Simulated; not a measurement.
## IrSe2 (1T sheet): Hubbard U and Hund's J by constrained RPA

How strongly is the local Coulomb interaction screened in IrSe2 (1T sheet)?

Calculated with an electronic-structure code; non-magnetic PBE, then constrained RPA, plane waves, PAW.

## 1. Set-up

The cell holds 3 atoms: 1 Ir and 2 Se. Cell: a = 3.696 Å, b = 3.696 Å, c = 29.947 Å, α = 90.0°, β = 90.0°, γ = 120.0°. Vacuum lies along c.

The structure was relaxed with PBE. The structure was generated from a model, not taken from a measurement. The runs that relaxed it are not among those shown. The program's search for lower electronic states was switched off, so nothing shows that the state found is the lowest. Spin-orbit coupling is left out unless a step names it. The default PAW set here is soft_2. Its files were made with PBE. The Coulomb interaction is cut off across the vacuum.

## 2. PBE bands and orbital weights

This step: DFT, PBE, plane waves, PAW.

The input, input.yaml:

```yaml
crystal:
  lattice:
    - [0.0, -2.61333782, 2.61333782]
    - [2.61333782, 0.0, -2.61333782]
    - [17.28985399, 17.28985399, 17.28985399]
  atoms:
    - { symbol: Ir, position: [0.0, 0.0, 0.3184544851] }
    - { symbol: Se, position: [0.3333333333, 0.6666666667, 0.3623016415] }
    - { symbol: Se, position: [0.6666666667, 0.3333333333, 0.2746073286] }
  periodic: [true, true, false]
kpoints:
  mp_grid: { grid: [6, 6, 1] }
  band_path:
    path:
      - [0.0, 0.0, 0.0]
      - [0.5, 0.0, 0.0]
      - [0.33333333, 0.33333333, 0.0]
      - [0.0, 0.0, 0.0]
    npoints: 10
hamiltonian:
  xc: pbe
scf:
  occupations: { method: gaussian, width: 0.08 }
  n_extra_bands: 19
  max_iter: 150
  lower_state_search: "off"
output:
  eigenvalues: true
  forces: true
  stress: true
  fatbands: true
  write_density: true
  write_potential: true
  elf: true
  volumetric_format: npy
```

Launch:

```bash
$ dft run input.yaml --threads 4 --pin off --max-ram 14745MiB --backend cpu --events-out ev --progress --plain --runs-dir out
```

Numbers of over 12 decimals in the logs are rounded to 6 here.

Log:

```text
scf.n_extra_bands = 19 over 25 filled bands (N_el = 49.0): the run solves 44 bands
Engine: dft, aarch64-unknown-linux-gnu
Pseudopotentials: kind: paw
Pseudopotential: Ir, paw, valence charge 17, recommended cutoff 420 eV (normal), Ir.paw
Pseudopotential: Se, paw, valence charge 16, recommended cutoff 420 eV (normal), Se.paw
Functional definition: PBE
  parameter kappa = 0.804
  parameter beta = 0.066725
  exchange = pbe_x(kappa = kappa, mu = beta*pi^2/3)
  correlation = pbe_c(beta = beta)
Crystal: 3 atoms, lattice volume = 354.245 Å³
Basis set: ecut = 420 eV, 6929 PW (Γ), exchange–correlation on 50×50×432 points (8 copies of the dense FFT grid, shifted against one another)
Bands: 44, of which v1, the nominal top of the filled ones, is band 25 counted from 1 (24 counted from 0)
Symmetry: 12 space group operations
Space group: P-3m1 (ITA 164), of the structure as read, at distance tolerance 7.1e-5 Å
k-points: 7 of 36
Non-local potential: Ir, projectors of the file, l = 0: 3, l = 1: 2, l = 2: 2, l = 3: 1
Non-local potential: Se, projectors of the file, l = 0: 2, l = 1: 2, l = 2: 3, l = 3: 1
PAW form: soft (Blöchl's): semilocal exchange-correlation on the pseudo side does not see the compensation charge
PAW one-centre angular grid: Ir, 590 points (default); XC on 64 Gauss nodes
PAW one-centre angular grid: Se, 590 points (default); XC on 64 Gauss nodes
Initial density: superposition of atomic densities (neutral atoms: chi_scale 0, normalization atom), corrected by the library's trained network
Initial wavefunctions: pseudopotential atomic-orbital guess
Functional: x = pbe(κ = 0.804, μ = 0.219515), c = pbe(β = 0.066725)
SCF iter   1: F=—  HF=-22874.015153 eV  |F-HF|=—  |Δ(HF+E_count)|=         —  Δρ=2.59e-3  dr2=2.58e-2  ethr=1.77e-3  ⟨swp⟩=11.6  Hψ=2062  notcnv=0  defer=51
preconditioner: auto → LDOS  [insulator: Δε(μ)=0.133 eV  Ē_g=12.882 eV  σ=0.080 eV  W_gap=0.76  n_scr=18 (ndim 8)  ℏωp=9.0 eV  f_vac=0.792  D(μ)=2.92/eV (n_scr^D=10)  ε∞_Penn≈1.5  β→1.0]
SCF iter   2: F=—  HF=-22874.006873 eV  |F-HF|=—  |Δ(HF+E_count)|=   8.28e-3  Δρ=9.03e-4  dr2=5.02e-3  ethr=5.27e-5  ⟨swp⟩=3.1  Hψ=663  notcnv=0  defer=88
SCF iter   3: F=—  HF=-22874.006179 eV  |F-HF|=—  |Δ(HF+E_count)|=   6.95e-4  Δρ=5.04e-4  dr2=1.34e-3  ethr=1.02e-5  ⟨swp⟩=3.0  Hψ=412  notcnv=0  defer=88
SCF iter   4: F=—  HF=-22874.006043 eV  |F-HF|=—  |Δ(HF+E_count)|=   1.36e-4  Δρ=1.89e-4  dr2=2.27e-4  ethr=2.74e-6  ⟨swp⟩=3.0  Hψ=347  notcnv=0  defer=88
SCF iter   5: F=—  HF=-22874.006039 eV  |F-HF|=—  |Δ(HF+E_count)|=   3.37e-6  Δρ=4.52e-5  dr2=5.18e-6  ethr=4.64e-7  ⟨swp⟩=3.0  Hψ=325  notcnv=0  defer=88
SCF iter   6: F=—  HF=-22874.006143 eV  |F-HF|=—  |Δ(HF+E_count)|=   1.03e-4  Δρ=1.24e-5  dr2=1.25e-6  ethr=1.06e-8  ⟨swp⟩=3.4  Hψ=498  notcnv=0  defer=88
SCF iter   7: F=-22874.006144 eV  HF=-22874.006144 eV  |F-HF|=8.74e-8  |Δ(HF+E_count)|=   1.08e-6  Δρ=1.84e-6  dr2=2.57e-8  ethr=2.04e-10  ⟨swp⟩=30.4  Hψ=3773  notcnv=0
SCF 1 converged in 7 iterations: F = -22874.006144 eV  dr2 = 2.57e-8
  greatest PAW one-centre occupation: 1.000 electrons in one spin orbital (limit 2), on the Ir atom at site 0 (counted from 0), in its partial waves of l = 0
NSCF: frozen V_eff on 31 k-points
WARN: The input density's exchange-correlation potential varies sharply where the density is thin. Do not read a vacuum level from v_tot or v_xc, or from such a field of the output density. On a cell that repeats whose density bears no net charge and no dipole along the vacuum's axis use v_es (v_loc + v_h of the components); under efield.dipole_correction with no amplitude use v_es + v_field, which holds any external [...]
SCF converged after 7 iterations
Free energy (F): -22874.006144 eV
Harris-Foulkes:  -22874.006144 eV  (|F-HF|=8.74e-8)
Internal energy: -22873.991870 eV  (E = F + TS)
E sigma→0 (E₀):  -22873.999007 eV
Entropy (-TS):   -0.014274 eV (-4.758 meV/atom)
Fermi energy:    -5.418854 eV
--- Per-component energies (eV) ---
  E_band       = -1791.255724
  E_kinetic    = 858.810057
  E_local      = -119199.227658  (includes V_loc(G=0)·N_el)
  E_nonlocal   = -1115.554372
  E_hartree    = 58978.483540
  E_xc         = -474.890805
  E_vxc        = -494.425991  (∫ρ·V_xc dr)
  E_paw        = -13048.195729  (= ΣΔE_a)
  E_vpaw       = 202.211669  (= ΣTr[D̂ρ^β])
  E_aug_tail   = -0.001092  (compensation charges beyond the density's cutoff)
  E_ewald      = 51126.584190
  E_smearing   = -0.014274  (= −TS)
  E_closure    = -0.000000  (closes the sum)
  Σ components = -22874.006144   (vs F -22874.006144, Δ=0.00e0)
--- Forces (eV/Å), atoms counted from 1 ---
  atom   1  Ir     0.00000000     0.00000000     0.00000000
  atom   2  Se    -0.00069718    -0.00069718    -0.00069718
  atom   3  Se     0.00069718     0.00069718     0.00069718
  max |Σ_I F_I| component: 6.51e-19 eV/Å
--- 2D stress c σ (N/m, compression-positive) ---
        0.056381      -0.028190      -0.028190
       -0.028190       0.056381      -0.028190
       -0.028190      -0.028190       0.056381
  P = ½ c Tr σ = 0.0846 N/m
--- Band table (eV; the first three rows and the last of 7) ---
  k-point 0: bands = [... 21 lower, -6.2904, -5.9799, -5.6020, -5.6020, -1.9006 (-1.9006°), -1.9006 (-1.9006°), -0.9877 (-0.9879°), -0.4176 (-0.4208°), ... 15 higher]
  k-point 1: bands = [... 21 lower, -6.8071, -5.8553, -5.3804, -5.1460, -3.2487, -2.2699, -0.2619 (-0.2628°), 0.0048 (0.0009°), ... 15 higher]
  k-point 2: bands = [... 21 lower, -7.1155, -6.4781, -5.8353, -5.5443, -3.0347, -2.3113, -0.3112 (-0.3112°), 1.0350 (1.0340°), ... 15 higher]
  k-point 6: bands = [... 21 lower, -7.8783, -7.0005, -5.6435, -5.6435, -3.0608, -3.0608, 0.9285, 2.6567, ... 15 higher]
  ° read free of the cell's end (the report's vacuum.weakly_bound_levels)
  °? not known for the slab's own: over its row's bound_up_to_ev there, or no deeper under its free states than its continued_xc_part_ev in size
```

Wall time 9.4 s (4 threads of Arm Neoverse V1, shared host); peak memory 0.75 GiB; 35 s of CPU time.

Reading the cycles: dr2 is the Hartree energy of the density residual (eV), the measure of convergence; HF is the Harris–Foulkes estimate of the energy, which meets the free energy F at convergence.

The electronic bands at the labelled points (eV, zero at the Fermi level):

| point | band 22 | band 23 | band 24 | band 25 | band 26 | band 27 | band 28 | band 29 |
| --- | --- | --- | --- | --- | --- | --- | --- | --- |
| Γ | -0.87 | -0.56 | -0.18 | -0.18 | 3.52 | 3.52 | 4.43 | 5.00 |
| halfway | -1.56 | -0.52 | -0.06 | 0.17 | 1.95 | 3.04 | 5.51 | 5.84 |
| M | -1.63 | -1.49 | -1.19 | -1.01 | 3.13 | 3.27 | 4.97 | 6.02 |
| halfway | -2.02 | -1.39 | -0.71 | -0.35 | 2.46 | 2.90 | 5.72 | 7.10 |
| K | -2.46 | -1.58 | -0.22 | -0.22 | 2.36 | 2.36 | 6.35 | 8.08 |
| halfway | -1.39 | -0.80 | -0.05 | 0.18 | 2.21 | 2.40 | 6.06 | 6.08 |
| Γ | -0.87 | -0.56 | -0.18 | -0.18 | 3.52 | 3.52 | 4.43 | 5.00 |

Of the projections kept (Ir 5d, Se 4p), the largest for each band there; the rest of the weight can lie on other orbitals:

| point | band 22 | band 23 | band 24 | band 25 | band 26 | band 27 | band 28 | band 29 |
| --- | --- | --- | --- | --- | --- | --- | --- | --- |
| Γ | Se 4p 0.99 | Ir 5d 0.63 | Se 4p 0.98 | Se 4p 0.98 | Se 4p 0.64 | Se 4p 0.64 | Se 4p 0.07 | - |
| M | Se 4p 0.98 | Ir 5d 0.78 | Ir 5d 1.00 | Ir 5d 0.84 | Se 4p 0.50 | Se 4p 0.62 | Se 4p 0.26 | Se 4p 0.01 |
| K | Se 4p 0.97 | Ir 5d 0.97 | Ir 5d 0.65 | Ir 5d 0.65 | Se 4p 0.50 | Se 4p 0.50 | Se 4p 0.27 | Ir 5d 0.02 |
| Γ | Se 4p 0.99 | Ir 5d 0.63 | Se 4p 0.98 | Se 4p 0.98 | Se 4p 0.64 | Se 4p 0.64 | Se 4p 0.07 | - |

Valence density in the ca plane at fractional y = 0.000, with atoms of Ir within 0.2 Å of it. It is the smooth field of the valence electrons, not physical close to the nuclei.

Ten steps, logarithmic in the rise over the least value, from '0' (0.0 e/Å³) to '9' (8.9 e/Å³), each cell a mean:
```
00000000000000000001247999632100000000000000
00000000000000000001235787532100000000000000
00000000000000000012233454332110000000000000
00000000000000000112333333333210000000000000
00000000000000000123333222333210000000000000
00000000000000000122333222333210000000000000
00000000000000000012233333332210000000000000
00000000000000000011234665432100000000000000
00000000000000000001246898632100000000000000
00000000000000000001248999742100000000000000
```
Columns run along c (16.0 Å, from fractional 0.03 to 0.56 of the cell), rows up along a (3.7 Å). Atoms in or near the plane, at fractional coordinates: Ir at (0.32, 0.00).

ELF in the ca plane at fractional y = 0.000, with atoms of Ir within 0.2 Å of it. It is the smooth field of the valence electrons, not physical close to the nuclei.

Values, 6 rows by 16 columns, each cell a mean:
```
0.00 0.00 0.00 0.00 0.00 0.00 0.05 0.26 0.57 0.49 0.20 0.02 0.00 0.00 0.00 0.00
0.00 0.00 0.00 0.00 0.00 0.04 0.26 0.43 0.34 0.35 0.41 0.18 0.02 0.00 0.00 0.00
0.00 0.00 0.00 0.00 0.01 0.15 0.56 0.61 0.30 0.41 0.64 0.45 0.07 0.00 0.00 0.00
0.00 0.00 0.00 0.00 0.01 0.12 0.49 0.59 0.30 0.40 0.60 0.39 0.06 0.00 0.00 0.00
0.00 0.00 0.00 0.00 0.00 0.02 0.16 0.34 0.40 0.36 0.31 0.10 0.01 0.00 0.00 0.00
0.00 0.00 0.00 0.00 0.00 0.00 0.04 0.28 0.57 0.54 0.19 0.02 0.00 0.00 0.00 0.00
```
Columns run along c (16.0 Å, from fractional 0.03 to 0.56 of the cell), rows up along a (3.7 Å). Atoms in or near the plane, at fractional coordinates: Ir at (0.32, 0.00).

## 3. Constrained RPA: Ir t2g + anion p, bands v9 to v1, 6×6×1 mesh, medium accuracy

Constrained RPA screens the interaction with every transition except those inside the target bands, which a later many-body model would treat itself.

This step: constrained RPA on PBE, plane waves, PAW.

input.yaml, the sections that differ from step 2:

```yaml
kpoints:
  mp_grid: { grid: [6, 6, 1] }
output:
  crpa:
    kmesh: [6, 6, 1]
    target_bands: [v9, v1]
    projections:
      - { species: Ir, l: d, shell: 5, orbitals: [dxz, dyz, dxy] }
      - { species: Se, l: p, shell: 4 }
  local_orbitals:
    kmesh: [12, 12, 1]
    orbitals:
      - { species: Ir, l: d, shell: 5, orbitals: [dxz, dyz, dxy] }
      - { species: Se, l: p, shell: 4 }
    window: { bands: [v9, v1] }
    seedname: lo
# crystal, hamiltonian, scf: as in step 2
```

Log:

```text
[...]
Crystal: 3 atoms, lattice volume = 354.245 Å³
Basis set: ecut = 420 eV, 6929 PW (Γ)
Bands: 44, of which v1, the nominal top of the filled ones, is band 25 counted from 1 (24 counted from 0)
Symmetry: 12 space group operations
[...]
k-points: 7 of 36
[...]
SCF iter   1: F=—  HF=-22874.015254 eV  |F-HF|=—  |Δ(HF+E_count)|=         —  Δρ=2.59e-3  dr2=2.58e-2  ethr=1.77e-3  ⟨swp⟩=11.7  Hψ=2081  notcnv=0  defer=48
[...]
SCF iter   7: F=-22874.006159 eV  HF=-22874.006159 eV  |F-HF|=3.52e-8  |Δ(HF+E_count)|=   1.09e-6  Δρ=1.85e-6  dr2=2.48e-8  ethr=2.04e-10  ⟨swp⟩=20.1  Hψ=2463  notcnv=0
SCF 1 converged in 7 iterations: F = -22874.006159 eV  dr2 = 2.48e-8
[...]
NSCF: frozen V_eff on 22 k-points
[...]
cRPA screening: q 1/36
cRPA screening: q 2/36
cRPA screening: q 6/36 (q-point 3)
cRPA screening: q 10/36 (q-point 4)
cRPA screening: q 12/36 (q-point 8)
cRPA screening: q 14/36 (q-point 9)
cRPA screening: q 18/36 (q-point 10)
cRPA screening: q 22/36 (q-point 11)
cRPA screening: q 26/36 (q-point 12)
cRPA screening: q 28/36 (q-point 15)
cRPA screening: q 30/36 (q-point 16)
cRPA screening: q 34/36 (q-point 17)
cRPA screening: q 36/36 (q-point 22)
SCF converged after 7 iterations
Free energy (F): -22874.006159 eV
[...]
Internal energy: -22873.991885 eV  (E = F + TS)
E sigma→0 (E₀):  -22873.999022 eV
Entropy (-TS):   -0.014274 eV (-4.758 meV/atom)
Fermi energy:    -5.418778 eV
[...]
--- Band table (eV; the first three rows and the last of 7) ---
  k-point 0: bands = [... 21 lower, -6.2903, -5.9799, -5.6020, -5.6020, -1.9005, -1.9005, -0.9864, -0.4184, ... 15 higher]
  k-point 1: bands = [... 21 lower, -6.8071, -5.8552, -5.3803, -5.1459, -3.2486, -2.2699, -0.2609, 0.0037, ... 15 higher]
  k-point 2: bands = [... 21 lower, -7.1154, -6.4781, -5.8352, -5.5442, -3.0346, -2.3112, -0.3109, 1.0356, ... 15 higher]
  k-point 6: bands = [... 21 lower, -7.8783, -7.0004, -5.6434, -5.6434, -3.0608, -3.0608, 0.9287, 2.6572, ... 15 higher]
  the weakly bound empty levels are not read free of the cell's end (no_gap_told)
--- cRPA (band scheme, projected local orbitals): target bands 17..25 (1-based), 9 Wannier function(s), 6×6×1 mesh, 50 bands' worth read of 55 solved, ecut_chi 136.0 eV, v(q+G=0) probe_charge, pair densities all_electron ---
  χ-basis size per q: N_G = 1230..1317
  window electrons = 17.0000, filled by tetrahedron_uncorrected; constrained ε̄⁻¹(q = 0, 0) head = 0.569388; min gauge Gram eig = 0.3094
  Kanamori averages over each shell's own Wannier functions (sites counted from 0, functions from 1):
  Each shell's averages of U are screened by what lies outside the whole window alone: parameters of one model of all the shells.
    Site 0, 5D, 3 of 5 d orbitals (Wannier functions 1, 2, 3; wannier90's mr 2, 3, 5):
      screened: U = 3.5291 eV, U' = 2.6825 eV, J = 0.4055 eV
      screened, to within: U = 6.6e-3 eV, U' = 6.6e-3 eV, J = 7.5e-4 eV
      bare: V = 14.2053 eV, V' = 13.0093 eV, J = 0.5842 eV
    Site 1, 4P, 3 of 3 p orbitals (Wannier functions 4, 5, 6; wannier90's mr 1, 2, 3):
      screened: U = 3.2751 eV, U' = 2.3823 eV, J = 0.2782 eV
      screened, to within: U = 7.2e-3 eV, U' = 7.2e-3 eV, J = 1.2e-3 eV
      bare: V = 10.4710 eV, V' = 8.6562 eV, J = 0.4780 eV
    Site 2, 4P, 3 of 3 p orbitals (Wannier functions 7, 8, 9; wannier90's mr 1, 2, 3):
      screened: U = 3.2751 eV, U' = 2.3823 eV, J = 0.2782 eV
      screened, to within: U = 7.2e-3 eV, U' = 7.2e-3 eV, J = 1.2e-3 eV
      bare: V = 10.4710 eV, V' = 8.6562 eV, J = 0.4780 eV
  Hermiticity witness max|P − P†| over intra, direct and exchange elements: 1.24e-14 eV (screened), 6.90e-17 eV (bare)
  Reality witness max|Im| over intra, direct and exchange elements: 1.98e-12 eV (screened), 4.43e-12 eV (bare)
```

Run time: 12 min. Hardware: 4 threads; peak memory 2.2 GiB; 46 min of CPU time.

Numbers from this step:

```yaml
u: 3.529 eV
u_prime_inter_orbital: 2.682 eV
j: 0.4055 eV
bare_v: 14.21 eV
bare_j: 0.5842 eV
stated_bound_on_u: 0.006532 eV
u_over_bare_v: 0.2484
electrons_in_the_window: 17.00
head_of_the_constrained_inverse_dielectric_matrix: 0.5694
least_eigenvalue_of_the_projection_s_overlap: 0.3094
target_functions: 9
bands_in_the_sums: 50
r_m_s_miss_of_the_model_bands: 0.001025 eV
width_of_the_target_bands: 6.413 eV
weight_of_the_projected_orbitals_in_the_window: 0.9443
```

On the Ir t2g shell, screening brings the on-site interaction from 14.2 eV down to U = 3.53 eV.

Kanamori averages over each shell's functions. Crpa shells, by row:

| site | element | shell | orbitals | U (eV) | U' (eV) | J (eV) | bare V (eV) | bare V' (eV) | bare J (eV) | bound on U (eV) |
| --- | --- | --- | --- | --- | --- | --- | --- | --- | --- | --- |
| 1 | Ir | 5D | 3 | 3.529 | 2.682 | 0.4055 | 14.21 | 13.01 | 0.5842 | 0.006532 |
| 2 | Se | 4P | 3 | 3.275 | 2.382 | 0.2782 | 10.47 | 8.656 | 0.478 | 0.007166 |
| 3 | Se | 4P | 3 | 3.275 | 2.382 | 0.2782 | 10.47 | 8.656 | 0.478 | 0.007166 |

Projected local orbitals of the target window. Electronic bands along the path, in eV, zero at the Fermi level; # counts the bands kept:

| point | #6 | #7 | #8 | #9 |
| --- | --- | --- | --- | --- |
| Γ | -0.87 | -0.56 | -0.18 | -0.18 |
| halfway | -1.56 | -0.52 | -0.06 | 0.17 |
| M | -1.63 | -1.49 | -1.19 | -1.01 |
| halfway | -2.02 | -1.39 | -0.71 | -0.35 |
| K | -2.46 | -1.58 | -0.22 | -0.22 |
| halfway | -1.39 | -0.80 | -0.05 | 0.18 |
| Γ | -0.87 | -0.56 | -0.18 | -0.18 |

The same for Kohn-Sham, solved directly:

| point | #6 | #7 | #8 | #9 |
| --- | --- | --- | --- | --- |
| Γ | -0.87 | -0.56 | -0.18 | -0.18 |
| M | -1.63 | -1.49 | -1.19 | -1.01 |
| K | -2.46 | -1.58 | -0.22 | -0.22 |
| Γ | -0.87 | -0.56 | -0.18 | -0.18 |

The first set of electronic bands as a text plot (rows in eV):

```
    0.1 |   **********                       *******************
   -0.1 |*****    ******            *********       **     ******
   -0.4 |     ******  ****        ** ****  **     **  *****
   -0.7 |*****                  ** **        **     **     ******
   -0.9 |***        **  ***********            ***           ****
   -1.2 |   **        **    ******           *******       **
   -1.5 |     ******    ********  ***********       *******
   -1.7 |           **************             ***
   -2.0 |*****            *****   ***        **              ****
   -2.3 |   ****        **     *     ***   **              **
   -2.5 |       ********                ***              **
   -2.8 |     **                ***                   *****
   -3.1 |                          **********       **
   -3.3 |       **                  **       *******  ***
   -3.6 |         **  **************              ****
   -3.9 |           **      ****   *
   -4.1 |               ******      *          *****
   -4.4 |       **********    ****   *       **     *****
   -4.7 |*********                ****************  *************
   -4.9 | **********                              **************
   -5.2 |*          **                   **    ***              *
   -5.5 |             **              ***  ****
   -5.7 |               **         ***
   -6.0 |                 *********
         Γ                   M           K                      Γ
```

Onsite levels, by row:

| orbital | level less Fermi level (eV) |
| --- | --- |
| Ir1 dxz | -1.758 |
| Ir1 dyz | -1.758 |
| Ir1 dxy | -1.758 |
| Se2 pz | -3.053 |
| Se2 px | -3.053 |
| Se2 py | -3.053 |
| Se3 pz | -3.053 |
| Se3 px | -3.053 |
| Se3 py | -3.053 |

Largest distinct elements between sites. Hoppings, by row:

| from | to | cell | distance (Å) | t (eV) |
| --- | --- | --- | --- | --- |
| Se2 py | Se3 py | 1 1 0 | 5.011 | 1.137 |
| Ir1 dxy | Se2 px | -1 -1 0 | 2.505 | -0.7005 |
| Se2 pz | Se3 pz | -1 0 0 | 3.384 | 0.3548 |
| Ir1 dyz | Ir1 dyz | -1 0 0 | 3.696 | -0.2622 |
| Se2 px | Se2 px | -1 -1 0 | 3.696 | 0.2259 |
| Se2 pz | Se2 px | 0 -1 0 | 3.696 | -0.1998 |
| Se2 pz | Se3 px | -1 0 0 | 3.384 | 0.1872 |
| Ir1 dxz | Se3 pz | -1 1 0 | 5.796 | -0.1606 |
| Ir1 dyz | Se2 py | -1 -1 0 | 2.505 | -0.1587 |
| Se2 pz | Se3 px | -1 -1 0 | 5.011 | -0.1152 |
| Se2 py | Se3 py | 2 2 0 | 8.129 | 0.0932 |
| Se2 pz | Se3 pz | 0 0 0 | 3.384 | -0.0753 |

[end of part 1 of 2]

[Paths, hosts, dates, memory and timing lines, banners, echoed tables and standing remarks are left out of the program output.]

[Logs are printed without paths, hosts, clocks, repeated set-up lines and the standing remarks that a program may print on its own settings, such as how far it seeks lower states.]

[Runs of the session that timed out or met a known fault of the program may be left out.]

[Hosts, paths, dates, database ids (printed as entryN), source tags and the programs' standing remarks are cut or masked in the printed files.]
